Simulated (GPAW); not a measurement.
# Near-edge structure at the K K edge of KCaCl3 (Cm)

Aim: the near-edge shape at the K K edge of KCaCl3 (Cm), and what the core hole does to it.

Program: GPAW 26.7.0. Level of theory: X-ray absorption from dipole matrix elements to empty bands, plane-wave PAW LDA. Results are calculated unless marked as measured.

This is a report of a sequence of runs, with most program output left out.

### Step 1. Starting point

It takes space group Cm (No. 8, monoclinic). Conventional cell: a = 7.646 Å, b = 7.649 Å, c = 5.407 Å, α = 90.00°, β = 90.01°, γ = 90.00°. Nearest to Ca lie 6 Cl at 2.70 to 2.71 Å. Nearest to K lie 12 Cl at 3.75 to 3.90 Å. Nearest to Cl lie 2 Ca at 2.70 to 2.71 Å and 4 K at 3.75 to 3.90 Å. Nearest to Cl lie 2 Ca at 2.70 Å and 4 K at 3.75 to 3.89 Å. Farther neighbours and most contacts between anions are not listed.

As a file:

```cif
data_structure
_symmetry_space_group_name_H-M 'P 1'
_symmetry_Int_Tables_number 1
_cell_length_a 5.4074
_cell_length_b 5.4074
_cell_length_c 5.4065
_cell_angle_alpha 90.004
_cell_angle_beta 90.004
_cell_angle_gamma 90.022
_cell_volume 158.08
loop_
_atom_site_label
_atom_site_type_symbol
_atom_site_fract_x
_atom_site_fract_y
_atom_site_fract_z
_atom_site_occupancy
Ca1 Ca 0.49789 0.49789 0.48521 1
K2 K 0.99805 0.99805 0.99999 1
Cl3 Cl 0.99942 0.49552 0.48278 1
Cl4 Cl 0.50729 0.50729 0.98514 1
Cl5 Cl 0.49552 0.99942 0.48278 1
```

### Step 2. Ground state of the crystal

The ground state comes first: it tells whether the system has a gap, which decides how the excited electron is treated.

scf.py

```python
import numpy as np
from ase import Atoms
from ase.parallel import parprint, paropen
from gpaw import GPAW, PW, FermiDirac, Mixer, MixerDif, setup_paths
from gpaw.test import gen
setup_paths.insert(0, '.')
gen('K', name='nch1s', xcname='LDA', corehole=(1, 0, 0), write_xml=True)
from gpaw.mpi import world
world.barrier()

atoms = Atoms('CaKCl3',
    cell=[[3.822865, -3.824314, 0],
     [3.822865, 3.824314, 0],
     [-0.000528, 0, 5.406517]],
    scaled_positions=[[0.497894, 0.497894, 0.485213],
     [0.998047, 0.998047, 0.999985],
     [0.999421, 0.495523, 0.482776],
     [0.507289, 0.507289, 0.985141],
     [0.495523, 0.999421, 0.482776]],
    pbc=True)
atoms.calc = calc = GPAW(legacy_gpaw=True, mode=PW(430), xc='LDA', setups={1: 'nch1s'},
    kpts={'size': (5, 5, 5), 'gamma': True}, occupations=FermiDirac(0.05),
    charge=0, mixer=Mixer(0.1, 5, 50), maxiter=150,
    convergence={'density': 0.0001}, txt='scf.txt')
energy = atoms.get_potential_energy() + calc.get_reference_energy()
ef = calc.get_fermi_level()
out = dict(energy=energy, fermi=ef, forces=atoms.get_forces().tolist())
parprint(f'all-electron energy {energy:.4f} eV, Fermi level {ef:.4f} eV')
ev = np.array([[calc.get_eigenvalues(k, s) for k in range(len(calc.get_ibz_k_points()))] for s in range(calc.get_number_of_spins())])
out['homo'], out['lumo'], out['counts'] = ev[ev < ef].max(), ev[ev > ef].min(), sorted(set((ev < ef).sum((0, 2)).tolist()))
out['filled'] = (ev[:, 0] < ef).sum(1).tolist()
import json
with paropen('out.json', 'w') as f:
    json.dump(out, f)
```

The run is started by

```
$ OMP_NUM_THREADS=1 mpirun -n 4 gpaw python scf.py
```

Run time: 14 s. Hardware: 4 MPI ranks of Arm Neoverse V2, shared host; peak memory 0.2 GiB; 54 s of CPU time.

The mesh shows a gap of 4.39 eV, so the hole is first treated in a charged cell, without the excited electron.

### Step 3. Spectrum without a core hole, K atom 2

Without a hole the spectrum is the empty density of states of the right symmetry on the absorber, weighted by matrix elements. It needs only the small cell and serves as the baseline. The data set with a hole of occupation 0 only carries the core orbital.

The absorber has 7 Cl at 3.75 to 3.83 Å and 5 Cl at 3.88 to 3.89 Å (distorted cuboctahedral, site symmetry m).

xas.py

```python
import numpy as np
from ase import Atoms
from ase.parallel import parprint, paropen
from gpaw import GPAW, PW, FermiDirac, Mixer, MixerDif, setup_paths
from gpaw.test import gen
setup_paths.insert(0, '.')
gen('K', name='nch1s', xcname='LDA', corehole=(1, 0, 0), write_xml=True)
from gpaw.mpi import world
world.barrier()

atoms = Atoms('CaKCl3',
    cell=[[3.822865, -3.824314, 0],
     [3.822865, 3.824314, 0],
     [-0.000528, 0, 5.406517]],
    scaled_positions=[[0.497894, 0.497894, 0.485213],
     [0.998047, 0.998047, 0.999985],
     [0.999421, 0.495523, 0.482776],
     [0.507289, 0.507289, 0.985141],
     [0.495523, 0.999421, 0.482776]],
    pbc=True)
atoms.calc = calc = GPAW(legacy_gpaw=True, mode=PW(430), xc='LDA', setups={1: 'nch1s'},
    kpts={'size': (5, 5, 5), 'gamma': True}, occupations=FermiDirac(0.02),
    charge=0, mixer=Mixer(0.1, 5, 50), maxiter=150,
    convergence={'density': 0.0001}, txt='scf.txt')
energy = atoms.get_potential_energy() + calc.get_reference_energy()
ef = calc.get_fermi_level()
out = dict(energy=energy, fermi=ef, forces=atoms.get_forces().tolist())
parprint(f'all-electron energy {energy:.4f} eV, Fermi level {ef:.4f} eV')
ev = np.array([[calc.get_eigenvalues(k, s) for k in range(len(calc.get_ibz_k_points()))] for s in range(calc.get_number_of_spins())])
out['homo'], out['lumo'], out['counts'] = ev[ev < ef].max(), ev[ev > ef].min(), sorted(set((ev < ef).sum((0, 2)).tolist()))
out['filled'] = (ev[:, 0] < ef).sum(1).tolist()

from ase.units import Ha
from gpaw.xas import dipole_matrix_elements
nb = int(calc.get_number_of_electrons() / 2) + 97
top, nb = nb, nb + 8 + nb // 12
nscf = calc.fixed_density(kpts={'size': (3, 3, 3), 'gamma': True}, nbands=nb,
    convergence={'bands': top, 'eigenstates': 1e-5}, maxiter=60, txt='nscf.txt')
cell = atoms.cell.array
ops = [cell.T @ U.T @ np.linalg.inv(cell.T) for U in nscf.wfs.kd.symmetry.op_scc]
filled = [20]  # bands filled in the ground state, by spin
E = np.arange(-25, 34, 0.1)
fwhm = np.interp(E, [4, 25], [0.9, 3.5])
Y, X, zero, highest = 0, 0, 1e9, 1e9
for spin in range(nscf.get_number_of_spins()):
    wfs = nscf.wfs
    A = dipole_matrix_elements(wfs.setups[1])
    eps = np.zeros((wfs.kd.nibzkpts, nb))
    d = np.zeros((3, A.shape[1], wfs.kd.nibzkpts, nb), complex)
    for kpt in wfs.kpt_u:
        if kpt.s == spin and 1 in kpt.P_ani:
            eps[kpt.k] = kpt.eps_n * Ha
            d[:, :, kpt.k] = (kpt.weight * wfs.nspins / 2) ** 0.5 * np.inner(A, kpt.P_ani[1])
    world.sum(eps)
    world.sum(d)
    T = np.einsum('amkn,bmkn->abkn', d, d.conj()).real
    T = sum(np.einsum('ai,ijkn,bj->abkn', R, T, R) for R in ops) / len(ops)
    empty = np.ones_like(eps, bool) & (np.arange(nb) >= filled[spin])
    zero, highest = min(zero, eps[empty].min()), min(highest, eps[:, top - 1].min())
    lines = [(eps, T, empty)] if spin == 0 else lines + [(eps, T, empty)]
for eps, T, empty in lines:
    f = np.einsum('aakn->akn', T).reshape(3, -1)
    x = eps.ravel() - zero
    w = np.interp(x, E, fwhm) / 2.35482
    g = np.exp(-0.5 * ((E[:, None] - x) / w) ** 2) / (w * (2 * np.pi) ** 0.5)
    Y = Y + (f * empty.ravel()) @ g.T
    X = X + (f * ~empty.ravel()) @ g.T
out.update(E=E.round(2).tolist(), xas=Y.tolist(), xes=X.tolist(), zero=zero, valid=highest - zero, nk=len(eps), nb=nb)
for i in range(0, len(E), 10):
    parprint(f'{E[i]:7.2f}', *(f'{v:10.3e}' for v in Y[:, i]))
import json
with paropen('out.json', 'w') as f:
    json.dump(out, f)
```

The run is started by

```
$ OMP_NUM_THREADS=1 mpirun -n 4 gpaw python xas.py
```

Wall time 34 s (4 MPI ranks); peak memory 0.25 GiB.

The K K spectrum, K atom 2, no core hole (energy from the lowest empty level; intensity scaled to a mean of 1 over the first 20 eV):

| E (eV) | intensity |
| --- | --- |
| -2.0 | 0.00 |
| -1.4 | 0.00 |
| -0.8 | 0.00 |
| -0.2 | 0.00 |
| 0.4 | 0.02 |
| 1.0 | 0.13 |
| 1.6 | 0.33 |
| 2.2 | 0.37 |
| 2.8 | 0.75 |
| 3.4 | 1.38 |
| 4.0 | 1.29 |
| 4.6 | 1.79 |
| 5.2 | 2.88 |
| 5.8 | 2.29 |
| 6.4 | 0.93 |
| 7.0 | 0.41 |
| 7.6 | 0.27 |
| 8.2 | 0.26 |
| 8.8 | 0.31 |
| 9.4 | 0.31 |
| 10.0 | 0.37 |
| 10.6 | 0.63 |
| 11.2 | 1.04 |
| 11.8 | 1.41 |
| 12.4 | 1.47 |
| 13.0 | 1.31 |
| 13.6 | 1.31 |
| 14.2 | 1.60 |
| 14.8 | 1.86 |
| 15.4 | 1.80 |
| 16.0 | 1.46 |
| 16.6 | 1.10 |
| 17.2 | 0.88 |
| 17.8 | 0.76 |
| 18.4 | 0.73 |
| 19.0 | 0.76 |
| 19.6 | 0.87 |
| 20.2 | 0.98 |
| 20.8 | 1.01 |
| 21.4 | 0.97 |
| 22.0 | 0.92 |
| 22.6 | 0.92 |
| 23.2 | 0.99 |
| 23.8 | 1.07 |
| 24.4 | 1.13 |
| 25.0 | 1.17 |
| 25.6 | 1.22 |
| 26.2 | 1.28 |
| 26.8 | 1.36 |
| 27.4 | 1.42 |
| 28.0 | 1.44 |
| 28.6 | 1.39 |
| 29.2 | 1.31 |
| 29.8 | 1.20 |
| 30.4 | 1.08 |
| 31.0 | 0.97 |

Main maxima below 30 eV (height): 3.3 eV (1.39), 5.4 eV (2.98), 12.2 eV (1.49), 15.0 eV (1.88), 20.7 eV (1.01) and 27.9 eV (1.44). A K edge sees empty p states on the absorber.

The same matrix elements for filled bands give the K K emission of K atom 2 (ground-state approximation; energy from the lowest empty level, largest value 1):

| E (eV) | emission |
| --- | --- |
| -24.00 | 0.00 |
| -23.25 | 0.00 |
| -22.50 | 0.00 |
| -21.75 | 0.00 |
| -21.00 | 0.00 |
| -20.25 | 0.00 |
| -19.50 | 0.00 |
| -18.75 | 0.00 |
| -18.00 | 0.00 |
| -17.25 | 0.01 |
| -16.50 | 0.50 |
| -15.75 | 0.75 |
| -15.00 | 0.03 |
| -14.25 | 0.00 |
| -13.50 | 0.00 |
| -12.75 | 0.00 |
| -12.00 | 0.00 |
| -11.25 | 0.00 |
| -10.50 | 0.00 |
| -9.75 | 0.00 |
| -9.00 | 0.00 |
| -8.25 | 0.00 |
| -7.50 | 0.00 |
| -6.75 | 0.00 |
| -6.00 | 0.00 |
| -5.25 | 0.00 |
| -4.50 | 0.00 |
| -3.75 | 0.00 |
| -3.00 | 0.00 |
| -2.25 | 0.00 |
| -1.50 | 0.00 |
| -0.75 | 0.00 |
| 0.00 | 0.00 |
| 0.75 | 0.00 |
| 1.50 | 0.00 |
| 2.25 | 0.00 |
| 3.00 | 0.00 |

Emission maxima: -16.0 eV (1.00).

### Step 4. Reference energy of the supercell

The photon energy needs a difference of total energies, so the cell and mesh of the coming hole run are first run without a hole.

scf.py: that of step 2 with these lines changed.

```diff
@@ -10,14 +10,19 @@
 
-atoms = Atoms('CaKCl3',
-    cell=[[3.822865, -3.824314, 0],
-     [3.822865, 3.824314, 0],
-     [-0.000528, 0, 5.406517]],
-    scaled_positions=[[0.497894, 0.497894, 0.485213],
-     [0.998047, 0.998047, 0.999985],
-     [0.999421, 0.495523, 0.482776],
-     [0.507289, 0.507289, 0.985141],
-     [0.495523, 0.999421, 0.482776]],
+atoms = Atoms('Ca2K2Cl6',
+    cell=[[-7.64573, 0, 0],
+     [3.822337, -3.824314, 5.406517],
+     [3.822337, 3.824314, 5.406517]],
+    scaled_positions=[[0.7447125, 0.2426065, 0.2426065],
+     [0.2447125, 0.7426065, 0.7426065],
+     [0.5019455, 0.4999925, 0.4999925],
+     [0.0019455, 0.9999925, 0.9999925],
+     [0.493916, 0.493337, 0.989439],
+     [0.993916, 0.993337, 0.489439],
+     [0.9852815, 0.4925705, 0.4925705],
+     [0.4852815, 0.9925705, 0.9925705],
+     [0.493916, 0.989439, 0.493337],
+     [0.993916, 0.489439, 0.993337]],
     pbc=True)
-atoms.calc = calc = GPAW(legacy_gpaw=True, mode=PW(430), xc='LDA', setups={1: 'nch1s'},
-    kpts={'size': (5, 5, 5), 'gamma': True}, occupations=FermiDirac(0.05),
+atoms.calc = calc = GPAW(legacy_gpaw=True, mode=PW(430), xc='LDA', setups={2: 'nch1s'},
+    kpts={'size': (2, 2, 2), 'gamma': True}, occupations=FermiDirac(0.02),
     charge=0, mixer=Mixer(0.1, 5, 50), maxiter=150,
```

The run is started by

```
$ OMP_NUM_THREADS=1 mpirun -n 4 gpaw python scf.py
```

It took 13 s on 4 MPI ranks; peak memory 0.24 GiB; 51 s of CPU time.

Reference energy: -144771.485 eV with the cores included.

### Step 5. Spectrum with FCH, K atom 2

The holes are 7.6 Å apart. In GPAW the data set carries the hole's charge, so charge=0 means a charged cell and charge=-1 a neutral one. The excited electron is left out and a uniform background balances the charge. After the field has converged, empty bands are computed with the density fixed and the dipole matrix elements are summed.

xas.py: that of step 3 with these lines changed.

```diff
@@ -6,3 +6,3 @@
 setup_paths.insert(0, '.')
-gen('K', name='nch1s', xcname='LDA', corehole=(1, 0, 0), write_xml=True)
+gen('K', name='fch1s', xcname='LDA', corehole=(1, 0, 1), write_xml=True)
 from gpaw.mpi import world
@@ -10,14 +10,19 @@
 
-atoms = Atoms('CaKCl3',
-    cell=[[3.822865, -3.824314, 0],
-     [3.822865, 3.824314, 0],
-     [-0.000528, 0, 5.406517]],
-    scaled_positions=[[0.497894, 0.497894, 0.485213],
-     [0.998047, 0.998047, 0.999985],
-     [0.999421, 0.495523, 0.482776],
-     [0.507289, 0.507289, 0.985141],
-     [0.495523, 0.999421, 0.482776]],
+atoms = Atoms('Ca2K2Cl6',
+    cell=[[-7.64573, 0, 0],
+     [3.822337, -3.824314, 5.406517],
+     [3.822337, 3.824314, 5.406517]],
+    scaled_positions=[[0.7447125, 0.2426065, 0.2426065],
+     [0.2447125, 0.7426065, 0.7426065],
+     [0.5019455, 0.4999925, 0.4999925],
+     [0.0019455, 0.9999925, 0.9999925],
+     [0.493916, 0.493337, 0.989439],
+     [0.993916, 0.993337, 0.489439],
+     [0.9852815, 0.4925705, 0.4925705],
+     [0.4852815, 0.9925705, 0.9925705],
+     [0.493916, 0.989439, 0.493337],
+     [0.993916, 0.489439, 0.993337]],
     pbc=True)
-atoms.calc = calc = GPAW(legacy_gpaw=True, mode=PW(430), xc='LDA', setups={1: 'nch1s'},
-    kpts={'size': (5, 5, 5), 'gamma': True}, occupations=FermiDirac(0.02),
+atoms.calc = calc = GPAW(legacy_gpaw=True, mode=PW(430), xc='LDA', setups={2: 'fch1s'},
+    kpts={'size': (2, 2, 2), 'gamma': True}, occupations=FermiDirac(0.02),
     charge=0, mixer=Mixer(0.1, 5, 50), maxiter=150,
@@ -34,3 +39,3 @@
 from gpaw.xas import dipole_matrix_elements
-nb = int(calc.get_number_of_electrons() / 2) + 97
+nb = int(calc.get_number_of_electrons() / 2) + 190
 top, nb = nb, nb + 8 + nb // 12
@@ -40,4 +45,4 @@
 ops = [cell.T @ U.T @ np.linalg.inv(cell.T) for U in nscf.wfs.kd.symmetry.op_scc]
-filled = [20]  # bands filled in the ground state, by spin
-E = np.arange(-25, 34, 0.1)
+filled = [40]  # bands filled in the ground state, by spin
+E = np.arange(-6, 34, 0.1)
 fwhm = np.interp(E, [4, 25], [0.9, 3.5])
@@ -46,3 +51,3 @@
     wfs = nscf.wfs
-    A = dipole_matrix_elements(wfs.setups[1])
+    A = dipole_matrix_elements(wfs.setups[2])
     eps = np.zeros((wfs.kd.nibzkpts, nb))
@@ -50,5 +55,5 @@
     for kpt in wfs.kpt_u:
-        if kpt.s == spin and 1 in kpt.P_ani:
+        if kpt.s == spin and 2 in kpt.P_ani:
             eps[kpt.k] = kpt.eps_n * Ha
-            d[:, :, kpt.k] = (kpt.weight * wfs.nspins / 2) ** 0.5 * np.inner(A, kpt.P_ani[1])
+            d[:, :, kpt.k] = (kpt.weight * wfs.nspins / 2) ** 0.5 * np.inner(A, kpt.P_ani[2])
     world.sum(eps)
```

The run is started by

```
$ OMP_NUM_THREADS=1 mpirun -n 4 gpaw python xas.py
```

Elapsed: 2.4 min, on 4 MPI ranks; peak memory 0.38 GiB; 9.4 min of CPU time.

The K K spectrum, K atom 2, full core hole (charged cell) (energy from the lowest empty level; intensity scaled to a mean of 1 over the first 20 eV):

| E (eV) | intensity |
| --- | --- |
| -2.0 | 0.00 |
| -1.4 | 0.00 |
| -0.8 | 0.00 |
| -0.2 | 0.00 |
| 0.4 | 0.05 |
| 1.0 | 0.13 |
| 1.6 | 0.04 |
| 2.2 | 0.20 |
| 2.8 | 1.66 |
| 3.4 | 2.53 |
| 4.0 | 3.32 |
| 4.6 | 2.34 |
| 5.2 | 1.23 |
| 5.8 | 1.30 |
| 6.4 | 1.08 |
| 7.0 | 0.57 |
| 7.6 | 0.23 |
| 8.2 | 0.13 |
| 8.8 | 0.17 |
| 9.4 | 0.26 |
| 10.0 | 0.40 |
| 10.6 | 0.63 |
| 11.2 | 0.98 |
| 11.8 | 1.36 |
| 12.4 | 1.60 |
| 13.0 | 1.61 |
| 13.6 | 1.48 |
| 14.2 | 1.37 |
| 14.8 | 1.35 |
| 15.4 | 1.35 |
| 16.0 | 1.27 |
| 16.6 | 1.09 |
| 17.2 | 0.89 |
| 17.8 | 0.74 |
| 18.4 | 0.64 |
| 19.0 | 0.57 |
| 19.6 | 0.55 |
| 20.2 | 0.61 |
| 20.8 | 0.73 |
| 21.4 | 0.87 |
| 22.0 | 0.97 |
| 22.6 | 1.03 |
| 23.2 | 1.04 |
| 23.8 | 1.04 |
| 24.4 | 1.04 |
| 25.0 | 1.05 |
| 25.6 | 1.07 |
| 26.2 | 1.11 |
| 26.8 | 1.14 |
| 27.4 | 1.16 |
| 28.0 | 1.14 |
| 28.6 | 1.08 |
| 29.2 | 0.98 |
| 29.8 | 0.87 |
| 30.4 | 0.77 |
| 31.0 | 0.69 |
| 31.6 | 0.65 |

Main maxima below 30 eV (height): 4.1 eV (3.36), 5.9 eV (1.31), 12.7 eV (1.63) and 27.4 eV (1.16). 

The hole costs E(hole) − E(ground) = 3610.06 eV, and the lowest empty level of the hole cell on the spectrum's mesh lies at 2.83 eV, which puts the zero at 3612.89 eV. One term is added: -19.73 eV, since the hole is spin-paired here and a spin-polarised one costs that much less in the free atom (computed apart). The photon energy is then 3593.16 eV. The tabulated edge of the element is 3608.4 eV. The functional and the charged cell's background leave an error in such absolute values: in the free atom LDA prices this hole 11.1 eV below PBE (computed apart), and PBE is itself good to a few eV.

### Step 6. Spectrum with HCH, K atom 2

The holes are 7.6 Å apart. The data set carries half a charge, which charge=0 leaves uncompensated but for the background. Half a hole is Slater's transition state, a compromise that weakens the attraction. After the field has converged, empty bands are computed with the density fixed and the dipole matrix elements are summed.

Changed against the first core-hole run: core hole from full to half.

xas.py: that of step 5 with these lines changed.

```diff
@@ -6,3 +6,3 @@
 setup_paths.insert(0, '.')
-gen('K', name='fch1s', xcname='LDA', corehole=(1, 0, 1), write_xml=True)
+gen('K', name='hch1s', xcname='LDA', corehole=(1, 0, 0.5), write_xml=True)
 from gpaw.mpi import world
@@ -25,3 +25,3 @@
     pbc=True)
-atoms.calc = calc = GPAW(legacy_gpaw=True, mode=PW(430), xc='LDA', setups={2: 'fch1s'},
+atoms.calc = calc = GPAW(legacy_gpaw=True, mode=PW(430), xc='LDA', setups={2: 'hch1s'},
     kpts={'size': (2, 2, 2), 'gamma': True}, occupations=FermiDirac(0.02),
```

The job ended after 2.4 min (4 MPI ranks; peak memory 0.38 GiB).

| E (eV) | first run | this run |
| --- | --- | --- |
| -2.0 | 0.00 | 0.00 |
| -1.0 | 0.00 | 0.00 |
| 0.0 | 0.01 | 0.01 |
| 1.0 | 0.13 | 0.10 |
| 2.0 | 0.07 | 0.61 |
| 3.0 | 2.16 | 0.93 |
| 4.0 | 3.32 | 2.69 |
| 5.0 | 1.41 | 2.14 |
| 6.0 | 1.30 | 1.43 |
| 7.0 | 0.57 | 0.25 |
| 8.0 | 0.14 | 0.19 |
| 9.0 | 0.20 | 0.25 |
| 10.0 | 0.40 | 0.48 |
| 11.0 | 0.85 | 1.01 |
| 12.0 | 1.47 | 1.51 |
| 13.0 | 1.61 | 1.49 |
| 14.0 | 1.40 | 1.47 |
| 15.0 | 1.35 | 1.52 |
| 16.0 | 1.27 | 1.28 |
| 17.0 | 0.95 | 0.94 |
| 18.0 | 0.70 | 0.73 |
| 19.0 | 0.57 | 0.65 |
| 20.0 | 0.58 | 0.76 |
| 21.0 | 0.78 | 0.92 |
| 22.0 | 0.97 | 0.99 |
| 23.0 | 1.04 | 1.01 |
| 24.0 | 1.04 | 1.05 |
| 25.0 | 1.05 | 1.12 |
| 26.0 | 1.09 | 1.22 |
| 27.0 | 1.15 | 1.31 |
| 28.0 | 1.14 | 1.28 |
| 29.0 | 1.02 | 1.13 |
| 30.0 | 0.84 | 0.93 |
| 31.0 | 0.69 | 0.77 |

Against the first run the r.m.s. difference is 25 %. The highest intensity below 24 eV goes from 4.1 eV (3.36) to 3.9 eV (2.80).

### Step 7. Excitation energy, K atom 2

With the excited electron kept in the cell the system stays neutral, and the energy difference is an excitation energy by itself. In a small cell that electron takes up a good share of the lowest empty band, or all of one, which shifts the value from the true onset. Here the hole and the electron are spin-polarised, as in the real final state.

Changed against the first core-hole run: core hole from spin-paired to spin-polarised, with the smearing that suits a partly filled band.

scf.py: that of step 4 with these lines changed.

```diff
@@ -6,3 +6,3 @@
 setup_paths.insert(0, '.')
-gen('K', name='nch1s', xcname='LDA', corehole=(1, 0, 0), write_xml=True)
+gen('K', name='fch1s', xcname='LDA', corehole=(1, 0, 1), write_xml=True)
 from gpaw.mpi import world
@@ -24,6 +24,7 @@
      [0.993916, 0.489439, 0.993337]],
+    magmoms=[0.0, 0.0, 1.0, 0.0, 0.0, 0.0, 0.0, 0.0, 0.0, 0.0],
     pbc=True)
-atoms.calc = calc = GPAW(legacy_gpaw=True, mode=PW(430), xc='LDA', setups={2: 'nch1s'},
-    kpts={'size': (2, 2, 2), 'gamma': True}, occupations=FermiDirac(0.02),
-    charge=0, mixer=Mixer(0.1, 5, 50), maxiter=150,
+atoms.calc = calc = GPAW(legacy_gpaw=True, mode=PW(430), xc='LDA', setups={2: 'fch1s'},
+    kpts={'size': (2, 2, 2), 'gamma': True}, occupations=FermiDirac(0.04),
+    charge=-1, mixer=MixerDif(0.1, 5, 50), maxiter=150,
     convergence={'density': 0.0001}, txt='scf.txt')
@@ -31,3 +32,3 @@
 ef = calc.get_fermi_level()
-out = dict(energy=energy, fermi=ef, forces=atoms.get_forces().tolist())
+out = dict(energy=energy, fermi=ef, forces=atoms.get_forces().tolist(), magmoms=atoms.get_magnetic_moments().tolist())
 parprint(f'all-electron energy {energy:.4f} eV, Fermi level {ef:.4f} eV')
```

The run is started by

```
$ OMP_NUM_THREADS=1 mpirun -n 4 gpaw python scf.py
```

Elapsed: 33 s, on 4 MPI ranks; peak memory 0.28 GiB; 2.2 min of CPU time.

The total-energy difference is 3593.97 eV.

### Step 8. Cell without a hole, the energy reference

The cell changes for the next run, so it gets a reference energy of its own.

scf.py

```python
import numpy as np
from ase import Atoms
from ase.parallel import parprint, paropen
from gpaw import GPAW, PW, FermiDirac, Mixer, MixerDif, setup_paths
from gpaw.test import gen
setup_paths.insert(0, '.')
gen('K', name='nch1s', xcname='LDA', corehole=(1, 0, 0), write_xml=True)
from gpaw.mpi import world
world.barrier()

atoms = Atoms('CaKCl3',
    cell=[[-0.000528, 0, 5.406517],
     [3.822865, -3.824314, 0],
     [3.822865, 3.824314, 0]],
    scaled_positions=[[0.485213, 0.497894, 0.497894],
     [0.999985, 0.998047, 0.998047],
     [0.482776, 0.999421, 0.495523],
     [0.985141, 0.507289, 0.507289],
     [0.482776, 0.495523, 0.999421]],
    pbc=True)
atoms.calc = calc = GPAW(legacy_gpaw=True, mode=PW(430), xc='LDA', setups={1: 'nch1s'},
    kpts={'size': (2, 2, 2), 'gamma': True}, occupations=FermiDirac(0.02),
    charge=0, mixer=Mixer(0.1, 5, 50), maxiter=150,
    convergence={'density': 0.0001}, txt='scf.txt')
energy = atoms.get_potential_energy() + calc.get_reference_energy()
ef = calc.get_fermi_level()
out = dict(energy=energy, fermi=ef, forces=atoms.get_forces().tolist())
parprint(f'all-electron energy {energy:.4f} eV, Fermi level {ef:.4f} eV')
ev = np.array([[calc.get_eigenvalues(k, s) for k in range(len(calc.get_ibz_k_points()))] for s in range(calc.get_number_of_spins())])
out['homo'], out['lumo'], out['counts'] = ev[ev < ef].max(), ev[ev > ef].min(), sorted(set((ev < ef).sum((0, 2)).tolist()))
out['filled'] = (ev[:, 0] < ef).sum(1).tolist()
import json
with paropen('out.json', 'w') as f:
    json.dump(out, f)
```

Elapsed: 4.4 s, on 4 MPI ranks; peak memory 0.18 GiB; 17 s of CPU time.

Reference energy: -72385.682 eV with the cores included.

(Part 1 of 2 ends here.)

[Logs are printed without paths, hosts, clocks, repeated set-up lines and the standing remarks that a program may print on its own settings, such as how far it seeks lower states.]

[Hosts, paths, dates, database ids (printed as entryN), source tags and the programs' standing remarks are cut or masked in the printed files.]

[Lists of maxima count a maximum above −3 eV only where it reaches 4 % of the highest in the window and stands out from its surroundings by 2 % of it (1.5 % where it reaches 55 %); shoulders and weaker maxima are passed over, and of the rest the first, up to two pre-edge ones and the few strongest are named.]
